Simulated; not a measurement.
## Simulated STM of Au(111)-(√3×√3)R30°-Mn surface alloy

Wanted: filled- and empty-state images of Au(111)-(√3×√3)R30°-Mn surface alloy.

Calculated with an electronic-structure code; plane-wave DFT, PBE, built-in PAW, in the first sound run; inputs show where later runs differ.

### Step 1. The structure

The cell holds 12 atoms: 11 Au and 1 Mn. Cell: a = 4.997 Å, b = 4.997 Å, c = 24.415 Å, α = 90.0°, β = 90.0°, γ = 60.0°. Vacuum lies along c.

### Step 2. Relaxing the slab

The structure is relaxed first, because levels and dipoles at a surface follow the positions of the outer atoms.

The input, input.yaml:

```yaml
crystal:
  lattice:
    - [4.9969590753, 0.0, 0.0]
    - [2.4984795376, 4.3274935009, 0.0]
    - [0.0, 0.0, 24.4147672949]
  atoms:
    - { symbol: Au, position: [0.0, 0.0, 0.3481499495] }
    - { symbol: Au, position: [0.33333333, 0.33333333, 0.3481499495] }
    - { symbol: Au, position: [0.66666667, 0.66666667, 0.3481499495] }
    - { symbol: Au, position: [0.0, 0.66666667, 0.4446320936] }
    - { symbol: Au, position: [0.33333333, 0.0, 0.4446320936] }
    - { symbol: Au, position: [0.66666667, 0.33333333, 0.4446320936] }
    - { symbol: Au, position: [0.0, 0.33333333, 0.5411142378] }
    - { symbol: Au, position: [0.33333333, 0.66666667, 0.5411142378] }
    - { symbol: Au, position: [0.66666667, 0.0, 0.5411142378] }
    - { symbol: Au, position: [0.0, 0.0, 0.637596382] }
    - { symbol: Au, position: [0.33333333, 0.33333333, 0.637596382] }
    - { symbol: Mn, position: [0.66666667, 0.66666667, 0.6518500505], spin: 3.5 }
magnetization:
  spin_polarized: true
kpoints:
  mp_grid: { grid: [7, 7, 1] }
hamiltonian:
  xc: pbe
scf:
  occupations: { method: fermi_dirac, width: 0.1 }
  convergence: { dr2_threshold: 1.0e-08 }
efield:
  axis: 3
  dipole_correction: true
  ramp_position: 0.97
  ramp_width: 0.06
relax:
  f_tol: 0.015
  max_steps: 90
  constraints: [{ sites: [0, 1, 2, 3, 4, 5] }]
output:
  write_potential: true
  write_density: true
  volumetric_format: npy
```

The run is started by

```sh
$ dft run input.yaml --threads 4 --pin off --max-ram 12288MiB --backend cpu --events-out ev --progress --plain --runs-dir out
```

Numbers of over 12 decimals in the logs are rounded to 6 here.

Log:

```text
Engine: dft, aarch64-unknown-linux-gnu
Pseudopotentials: kind: paw
Pseudopotential: Au, paw, valence charge 19, recommended cutoff 420 eV (normal), Au.paw
Pseudopotential: Mn, paw, valence charge 15, recommended cutoff 420 eV (normal), Mn.paw
Functional definition: PBE
  parameter kappa = 0.804
  parameter beta = 0.066725
  exchange = pbe_x(kappa = kappa, mu = beta*pi^2/3)
  correlation = pbe_c(beta = beta)
Crystal: 12 atoms, lattice volume = 527.952 Å³
Basis set: ecut = 420 eV, 10395 PW (Γ), exchange–correlation on 72×72×360 points (8 copies of the dense FFT grid, shifted against one another)
Bands: 137, of which v1, the nominal top of the filled ones, is band 112 counted from 1 (111 counted from 0)
Symmetry: 6 space group operations
k-points: 8 of 49 (time reversal used)
Non-local potential: Au, projectors of the file, l = 0: 3, l = 1: 2, l = 2: 2, l = 3: 1
Non-local potential: Mn, projectors of the file, l = 0: 3, l = 1: 2, l = 2: 3, l = 3: 1
PAW form: soft (Blöchl's): semilocal exchange-correlation on the pseudo side does not see the compensation charge
PAW one-centre angular grid: Au, 590 points (default); XC on 64 Gauss nodes
PAW one-centre angular grid: Mn, 590 points (default); XC on 64 Gauss nodes
Initial density: superposition of atomic densities (neutral atoms: chi_scale 0, normalization atom)
Starting moments: Σ|m| = 3.5 μB on 1 of 12 sites
Initial wavefunctions: pseudopotential atomic-orbital guess
Functional: x = pbe(κ = 0.804, μ = 0.219515), c = pbe(β = 0.066725)
SCF iter   1: F=—  HF=-148541.259669 eV  |F-HF|=—  |Δ(HF+E_count)|=         —  Δρ=2.78e-2 (↑2.78e-2 ↓2.27e-2)  dr2=1.84e1  dr2_m=5.41e-1  M=4.002 μB ∫|m|=4.238 μB  β_m=1.00  ethr=3.10e-3  p=0.000 e·Å  D=7.17e-7 V/Å  ΔV_dip=-0.00 eV  dr2_dipole=1.29e0  V_vac-E_F(+/−)=4.38/4.38 eV  ⟨swp⟩=6.8  Hψ=8830  notcnv=0  defer=56
Mixer restart at iter 1: flushing history
efield: sawtooth ramp at fractional position 0.9700 (set: `efield.ramp_position`, or a place that a band, a saddle search or an elastic batch's reference lends), width 0.0600; the density the first Hamiltonian is built on has a dipole p = 0.000 e·Å; the dipole correction subtracts the counter field D = 7.17e-7 V/Å, which shifts the + side's vacuum level by -0.00 eV against the − side's; the planar-averaged density in the ramp window peaks in size at 1.0e-5 e/Å³
preconditioner: auto → LDOS  [metal: Δε(μ)=0.054 eV  Ē_g=8.009 eV  σ=0.100 eV  W_gap=0.13  n_scr=108 (ndim 8)  ℏωp=18.3 eV  f_vac=0.564  D(μ)=5.51/eV (n_scr^D=10)]
spin=Collinear: LDOS preconditioning applied to the charge; magnetization (m = ρ↑ − ρ↓) channel mixes plain (no charge-response kernel on spin).
SCF iter   2: F=—  HF=-148539.060192 eV  |F-HF|=—  |Δ(HF+E_count)|=    2.20e0  Δρ=1.21e-2 (↑1.21e-2 ↓1.07e-2)  dr2=5.40e0  dr2_m=2.05e-2  M=4.103 μB ∫|m|=4.492 μB  β_m=0.41  ethr=3.10e-3  p=0.022 e·Å  D=7.45e-3 V/Å  ΔV_dip=-0.18 eV  dr2_dipole=6.03e-1  V_vac-E_F(+/−)=4.54/4.72 eV  ⟨swp⟩=2.1  Hψ=3597  notcnv=0  defer=192
density mixer auto → msr1: a metal under ldos (density of states about μ 0.70 of a free-electron gas's, 108 screened modes)
SCF iter   3: F=—  HF=-148538.940255 eV  |F-HF|=—  |Δ(HF+E_count)|=   1.20e-1  Δρ=4.59e-3 (↑3.99e-3 ↓4.59e-3)  dr2=4.08e-1  dr2_m=3.73e-2  M=4.266 μB ∫|m|=4.707 μB  β_m=0.67  ethr=2.41e-3  p=0.046 e·Å  D=1.57e-2 V/Å  ΔV_dip=-0.38 eV  dr2_dipole=4.13e-2  V_vac-E_F(+/−)=4.61/4.99 eV  ⟨swp⟩=2.5  Hψ=3415  notcnv=0  defer=193
SCF iter   4: F=—  HF=-148539.217618 eV  |F-HF|=—  |Δ(HF+E_count)|=   2.77e-1  Δρ=1.77e-3 (↑1.46e-3 ↓1.77e-3)  dr2=4.05e-2  dr2_m=5.90e-3  M=4.409 μB ∫|m|=4.796 μB  β_m=0.72  ethr=1.82e-4  p=0.068 e·Å  D=2.32e-2 V/Å  ΔV_dip=-0.57 eV  dr2_dipole=5.76e-4  V_vac-E_F(+/−)=4.60/5.17 eV  ⟨swp⟩=2.2  Hψ=4327  notcnv=0  defer=184
SCF iter   5: F=—  HF=-148539.221446 eV  |F-HF|=—  |Δ(HF+E_count)|=         —  Δρ=1.07e-3 (↑8.06e-4 ↓1.07e-3)  dr2=1.52e-2  dr2_m=2.65e-3  M=4.443 μB ∫|m|=4.831 μB  β_m=0.72  ethr=1.81e-5  p=0.071 e·Å  D=2.45e-2 V/Å  ΔV_dip=-0.60 eV  dr2_dipole=2.38e-3  V_vac-E_F(+/−)=4.53/5.12 eV  ⟨swp⟩=2.0  Hψ=3934  notcnv=0  defer=184
SCF iter   6: F=—  HF=-148539.220524 eV  |F-HF|=—  |Δ(HF+E_count)|=   9.21e-4  Δρ=3.28e-4 (↑2.54e-4 ↓3.28e-4)  dr2=1.58e-3  dr2_m=3.85e-5  M=4.451 μB ∫|m|=4.832 μB  β_m=0.73  ethr=6.78e-6  p=0.076 e·Å  D=2.61e-2 V/Å  ΔV_dip=-0.64 eV  dr2_dipole=1.40e-5  V_vac-E_F(+/−)=4.52/5.15 eV  ⟨swp⟩=2.0  Hψ=3353  notcnv=0  defer=184
SCF iter   7: F=—  HF=-148539.220334 eV  |F-HF|=—  |Δ(HF+E_count)|=   1.90e-4  Δρ=1.03e-4 (↑8.93e-5 ↓1.03e-4)  dr2=4.85e-4  dr2_m=7.70e-6  M=4.452 μB ∫|m|=4.832 μB  β_m=0.62  ethr=7.06e-7  p=0.075 e·Å  D=2.57e-2 V/Å  ΔV_dip=-0.63 eV  dr2_dipole=7.34e-6  V_vac-E_F(+/−)=4.52/5.15 eV  ⟨swp⟩=2.2  Hψ=3904  notcnv=0  defer=184
SCF iter   8: F=—  HF=-148539.220259 eV  |F-HF|=—  |Δ(HF+E_count)|=   7.50e-5  Δρ=3.88e-5 (↑3.51e-5 ↓3.88e-5)  dr2=3.01e-5  dr2_m=1.94e-6  M=4.453 μB ∫|m|=4.832 μB  β_m=0.66  ethr=2.16e-7  p=0.076 e·Å  D=2.59e-2 V/Å  ΔV_dip=-0.63 eV  dr2_dipole=2.82e-7  V_vac-E_F(+/−)=4.52/5.15 eV  ⟨swp⟩=3.1  Hψ=4037  notcnv=0  defer=181
SCF iter   9: F=—  HF=-148539.220274 eV  |F-HF|=—  |Δ(HF+E_count)|=   1.47e-5  Δρ=1.46e-5 (↑1.32e-5 ↓1.46e-5)  dr2=3.09e-6  dr2_m=5.06e-7  M=4.454 μB ∫|m|=4.832 μB  β_m=0.60  ethr=1.35e-8  p=0.075 e·Å  D=2.58e-2 V/Å  ΔV_dip=-0.63 eV  dr2_dipole=3.35e-7  V_vac-E_F(+/−)=4.52/5.15 eV  ⟨swp⟩=2.4  Hψ=3775  notcnv=0  defer=181
SCF iter  10: F=—  HF=-148539.220275 eV  |F-HF|=—  |Δ(HF+E_count)|=   1.59e-6  Δρ=5.98e-6 (↑4.24e-6 ↓5.98e-6)  dr2=3.79e-7  dr2_m=8.99e-8  M=4.455 μB ∫|m|=4.832 μB  β_m=0.77  ethr=1.38e-9  p=0.075 e·Å  D=2.58e-2 V/Å  ΔV_dip=-0.63 eV  dr2_dipole=1.10e-7  V_vac-E_F(+/−)=4.52/5.15 eV  ⟨swp⟩=2.0  Hψ=3432  notcnv=0  defer=181
SCF iter  11: F=—  HF=-148539.220276 eV  |F-HF|=—  |Δ(HF+E_count)|=   5.59e-7  Δρ=3.04e-6 (↑2.14e-6 ↓3.04e-6)  dr2=1.57e-7  dr2_m=1.39e-8  M=4.455 μB ∫|m|=4.832 μB  β_m=0.62  ethr=1.69e-10  p=0.075 e·Å  D=2.58e-2 V/Å  ΔV_dip=-0.63 eV  dr2_dipole=1.36e-8  V_vac-E_F(+/−)=4.53/5.15 eV  ⟨swp⟩=2.1  Hψ=3290  notcnv=0  defer=181
SCF iter  12: F=—  HF=-148539.220276 eV  |F-HF|=—  |Δ(HF+E_count)|=   3.56e-8  Δρ=9.09e-7 (↑9.09e-7 ↓8.95e-7)  dr2=9.55e-9  dr2_m=2.33e-9  M=4.455 μB ∫|m|=4.832 μB  β_m=0.64  ethr=7.01e-11  p=0.075 e·Å  D=2.58e-2 V/Å  ΔV_dip=-0.63 eV  dr2_dipole=1.16e-9  V_vac-E_F(+/−)=4.53/5.15 eV  ⟨swp⟩=2.0  Hψ=3215  notcnv=0  defer=181
[...]
SCF iter   2: F=—  HF=-148539.492503 eV  |F-HF|=—  |Δ(HF+E_count)|=   9.66e-4  Δρ=1.82e-4 (↑1.82e-4 ↓1.56e-4)  dr2=5.89e-4  dr2_m=7.31e-6  M=4.337 μB ∫|m|=4.766 μB  β_m=0.31  ethr=9.28e-7  p=0.021 e·Å  D=7.10e-3 V/Å  ΔV_dip=-0.17 eV  dr2_dipole=9.12e-5  V_vac-E_F(+/−)=5.01/5.18 eV  ⟨swp⟩=2.0  Hψ=4155  notcnv=0  defer=181
density mixer auto → msr1: a metal under ldos (density of states about μ 0.58 of a free-electron gas's, 108 screened modes)
SCF iter   3: F=—  HF=-148539.492433 eV  |F-HF|=—  |Δ(HF+E_count)|=   6.95e-5  Δρ=9.83e-5 (↑9.05e-5 ↓9.83e-5)  dr2=2.08e-4  dr2_m=5.18e-6  M=4.338 μB ∫|m|=4.766 μB  β_m=0.48  ethr=2.63e-7  p=0.021 e·Å  D=7.11e-3 V/Å  ΔV_dip=-0.17 eV  dr2_dipole=5.22e-5  V_vac-E_F(+/−)=5.00/5.18 eV  ⟨swp⟩=2.0  Hψ=3202  notcnv=0  defer=181
SCF iter   4: F=—  HF=-148539.492451 eV  |F-HF|=—  |Δ(HF+E_count)|=   1.82e-5  Δρ=3.36e-5 (↑3.36e-5 ↓2.74e-5)  dr2=2.88e-5  dr2_m=7.27e-7  M=4.339 μB ∫|m|=4.767 μB  β_m=0.64  ethr=9.29e-8  p=0.021 e·Å  D=7.14e-3 V/Å  ΔV_dip=-0.17 eV  dr2_dipole=9.52e-6  V_vac-E_F(+/−)=5.00/5.18 eV  ⟨swp⟩=2.1  Hψ=3815  notcnv=0  defer=181
SCF iter   5: F=—  HF=-148539.492463 eV  |F-HF|=—  |Δ(HF+E_count)|=   1.18e-5  Δρ=1.17e-5 (↑1.17e-5 ↓6.14e-6)  dr2=1.21e-6  dr2_m=1.65e-7  M=4.339 μB ∫|m|=4.767 μB  β_m=0.57  ethr=1.28e-8  p=0.021 e·Å  D=7.14e-3 V/Å  ΔV_dip=-0.17 eV  dr2_dipole=2.43e-8  V_vac-E_F(+/−)=5.00/5.18 eV  ⟨swp⟩=2.0  Hψ=3831  notcnv=0  defer=181
SCF iter   6: F=—  HF=-148539.492463 eV  |F-HF|=—  |Δ(HF+E_count)|=   1.87e-7  Δρ=2.20e-6 (↑1.86e-6 ↓2.20e-6)  dr2=7.00e-8  dr2_m=6.64e-9  M=4.339 μB ∫|m|=4.767 μB  β_m=0.61  ethr=5.39e-10  p=0.021 e·Å  D=7.17e-3 V/Å  ΔV_dip=-0.17 eV  dr2_dipole=1.65e-8  V_vac-E_F(+/−)=5.00/5.18 eV  ⟨swp⟩=2.1  Hψ=3830  notcnv=0  defer=181
SCF iter   7: F=—  HF=-148539.492464 eV  |F-HF|=—  |Δ(HF+E_count)|=   2.83e-7  Δρ=1.55e-6 (↑1.55e-6 ↓9.33e-7)  dr2=2.28e-8  dr2_m=4.04e-9  M=4.339 μB ∫|m|=4.767 μB  β_m=0.57  ethr=3.13e-11  p=0.021 e·Å  D=7.17e-3 V/Å  ΔV_dip=-0.17 eV  dr2_dipole=3.21e-9  V_vac-E_F(+/−)=5.00/5.18 eV  ⟨swp⟩=3.1  Hψ=4292  notcnv=0  defer=181
SCF iter   8: F=—  HF=-148539.492464 eV  |F-HF|=—  |Δ(HF+E_count)|=   4.56e-8  Δρ=1.01e-6 (↑1.01e-6 ↓5.98e-7)  dr2=5.54e-9  dr2_m=2.36e-9  M=4.339 μB ∫|m|=4.767 μB  β_m=0.79  ethr=1.02e-11  p=0.021 e·Å  D=7.17e-3 V/Å  ΔV_dip=-0.18 eV  dr2_dipole=2.52e-10  V_vac-E_F(+/−)=5.00/5.18 eV  ⟨swp⟩=2.0  Hψ=3184  notcnv=0  defer=181
SCF iter   9: F=-148539.492464 eV  HF=-148539.492464 eV  |F-HF|=8.15e-10  |Δ(HF+E_count)|=   2.48e-8  Δρ=4.60e-7 (↑4.60e-7 ↓3.86e-7)  dr2=3.41e-9  dr2_m=4.56e-10  M=4.339 μB ∫|m|=4.767 μB  ethr=2.47e-12  p=0.021 e·Å  D=7.17e-3 V/Å  ΔV_dip=-0.18 eV  dr2_dipole=1.63e-11  V_vac-E_F(+/−)=5.00/5.18 eV  ⟨swp⟩=6.6  Hψ=14137  notcnv=0
SCF 4 converged in 9 iterations: F = -148539.492464 eV  dr2 = 3.41e-9
relax step   4: F+E_penalty+E_count = -148539.49246359 eV  Δ(F+E_penalty+E_count) = -1.383e-3 eV  max|allowed force component| = 5.835e-3 eV/Å  Δτ_max = 0.0266 Å  (9 SCF iters, accepted)
NSCF: frozen V_eff on 8 k-points
the band table was solved once a step of the walk had ended and its energy, with any forces and stress, was formed, with the checks that follow a solve (11400 applications of the Hamiltonian). They found nothing against the state; the energy, forces and stress were not computed again (output.eigenvalues in the input reference)
WARN: The output density's exchange-correlation potential varies sharply where the density is thin. Do not read a vacuum level from v_tot or v_xc, or from such a field of the output density. On a cell that repeats whose density bears no net charge and no dipole along the vacuum's axis use v_es (v_loc + v_h of the components); under efield.dipole_correction with no amplitude use v_es + v_field, which holds any externa [...]
SCF converged after 9 iterations
Magnetization: 4.3394 μB (114.1697 up, 109.8303 down)
Absolute magnetization: 4.7743 μB (∫|ρ↑−ρ↓|, with the PAW one-centre terms)
Spin contamination: 0.4354 ħ² per cell (⟨S²⟩ above its minimum at these occupations)
Per-site moments (μB) at R_I (Å): [(-0.00699766, 1.190061), (-0.00699766, 1.190061), (-0.00752739, 1.190061), (-0.00742004, 1.190061), (-0.00742004, 1.190061), (-0.00742004, 1.190061), (0.013310, 1.178955), (0.013310, 1.178955), (0.013310, 1.178955), (0.012714, 1.190061), (0.012714, 1.190061), (4.212670, 1.182657)]
Free energy (F): -148539.492464 eV
Harris-Foulkes:  -148539.492464 eV  (|F-HF|=8.15e-10)
Internal energy: -148539.355119 eV  (E = F + TS)
E sigma→0 (E₀):  -148539.423791 eV
Entropy (-TS):   -0.137344 eV (-11.445 meV/atom)
Fermi energy:    4.597626 eV
Dipole field:    D = 0.007176 V/Å  (p = 0.020936 e·Å, saw-weighted, corrected)
Work function:   Φ+ = 5.0006 eV   Φ− = 5.1758 eV
Levels:          The Fermi level and band energies are counted from a zero that moves with the ramp; work functions are not
--- Per-component energies (eV) ---
  E_band       = -5965.940109
  E_kinetic    = 6945.364999
  E_local      = -343847.781328  (includes V_loc(G=0)·N_el)
  E_nonlocal   = 1066.511365
  E_hartree    = 168659.145473
  E_xc         = -2614.029086
  E_vxc        = -3162.105225  (∫ρ·V_xc dr)
  E_paw        = -108080.160071  (= ΣΔE_a)
  E_vpaw       = -4286.504395  (= ΣTr[D̂ρ^β])
  E_aug_tail   = 0.015878  (compensation charges beyond the density's cutoff)
  E_efield     = 0.000075  (sawtooth field / dipole correction)
  E_vefield    = 0.259516  (∫n·V_field dr)
  E_ewald      = 129331.577575
  E_smearing   = -0.137344  (= −TS)
  E_closure    = -0.000000  (closes the sum)
  Σ components = -148539.492464   (vs F -148539.492464, Δ=0.00e0)
--- Forces (eV/Å), atoms counted from 1 ---
  atom   1  Au     0.00000000    -0.00000000    -0.47487580
  atom   2  Au     0.00000000     0.00000000    -0.47487580
  atom   3  Au     0.00000000     0.00000000    -0.49142795
  atom   4  Au     0.03298110     0.00000000     0.47832608
  atom   5  Au    -0.01649055     0.02856247     0.47832608
  atom   6  Au    -0.01649055    -0.02856247     0.47832608
  atom   7  Au    -0.00117485     0.00203490     0.00451421
  atom   8  Au     0.00234970     0.00000000     0.00451421
  atom   9  Au    -0.00117485    -0.00203490     0.00451421
  atom  10  Au     0.00000000     0.00000000    -0.00075287
  atom  11  Au    -0.00000000     0.00000000    -0.00075287
  atom  12  Mn    -0.00000000     0.00000000    -0.00583504
  max |Σ_I F_I| component: 5.45e-7 eV/Å
--- Band table (eV; the first three rows and the last of 16) ---
  k-point 0 ↑: bands = [... 108 lower, 2.4892, 2.5987, 2.5987, 3.2738, 4.5973, 7.4445, 7.4445, 7.5721, ... 21 higher]
  k-point 1 ↑: bands = [... 108 lower, 2.5926, 2.6535, 2.7379, 3.6532, 5.1658, 5.8407, 6.5970, 6.8621, ... 21 higher]
  k-point 2 ↑: bands = [... 108 lower, 2.7695, 2.8045, 2.8655, 4.1990, 4.3247, 4.6695, 5.7701, 5.9281, ... 21 higher]
  k-point 7 ↓: bands = [... 108 lower, 2.9408, 3.4338, 4.1335, 4.3804, 4.9408, 5.5001, 5.5500, 5.9273, ... 21 higher]
--- Relaxed structure (4 steps of the walk, 4 accepted, 0 SCFs on fresh bases) ---
  F+E_penalty+E_count = -148539.49246359 eV   max|allowed force component| = 5.835e-3 eV/Å
  atoms:
    - { symbol: Au, position: [0.0, 0.0, 0.3481499495] }
    - { symbol: Au, position: [0.333333, 0.333333, 0.3481499495] }
    - { symbol: Au, position: [0.666667, 0.666667, 0.3481499495] }
    - { symbol: Au, position: [1.6666666935449825e-9, 0.666667, 0.444632] }
    - { symbol: Au, position: [0.333333, 1.6666666750412651e-9, 0.444632] }
    - { symbol: Au, position: [0.666667, 0.333333, 0.444632] }
    - { symbol: Au, position: [-0.00311059, 0.336444, 0.545584] }
    - { symbol: Au, position: [0.336444, 0.666667, 0.545584] }
    - { symbol: Au, position: [0.666667, -0.00311059, 0.545584] }
    - { symbol: Au, position: [2.08658892582968e-18, -1.0432944629252774e-18, 0.647590] }
    - { symbol: Au, position: [0.333333, 0.333333, 0.647590] }
    - { symbol: Mn, position: [0.666667, 0.666667, 0.641616] }
```

Elapsed: 3.5 min, on 4 threads of Arm Neoverse V1, shared host; peak memory 2 GiB.

Step by step:

```tsv
step	energy less that of the first step (eV)	largest force component (eV/Å)
1	0.0000	0.6928
2	-0.2481	0.2449
3	-0.2708	0.0705
4	-0.2722	0.0058
```

The run keeps the 6 symmetry operations that it works with, so distortions that break them were not tested.

The atoms that moved most (Å):

```tsv
atom	dx	dy	dz	length
Mn12	0.000	0.000	-0.250	0.250
Au11	0.000	0.000	0.244	0.244
Au10	0.000	0.000	0.244	0.244
Au7	-0.008	0.013	0.109	0.110
Au8	0.016	0.000	0.109	0.110
Au9	-0.008	-0.013	0.109	0.110
```

Numbers from this step:

- energy at zero smearing: -148539.4238 eV
- total moment: 4.339 μB
- work function, upper face: 5.001 eV
- work function, lower face: 5.176 eV
- dipole along the normal: 0.02094 e·Å
- step between the vacuum levels: -0.1752 eV

Site moment by atom:

```tsv
atom	site moment (μB)
Au1	-0.01
Au2	-0.01
Au3	-0.01
Au4	-0.01
Au5	-0.01
Au6	-0.01
Au7	0.01
Au8	0.01
Au9	0.01
Au10	0.01
Au11	0.01
Mn12	4.21
```

The relaxation took 4 steps and lowered the energy by 0.27 eV; the largest force on the free atoms ends at 0.0058 eV/Å.

The work function of the upper face is 5.00 eV.

(Continued in part 2 of 3.)

[Logs are printed without paths, hosts, clocks, repeated set-up lines and the standing remarks that a program may print on its own settings, such as how far it seeks lower states.]

[Hosts, paths, dates, database ids (printed as entryN), source tags and the programs' standing remarks are cut or masked in the printed files.]
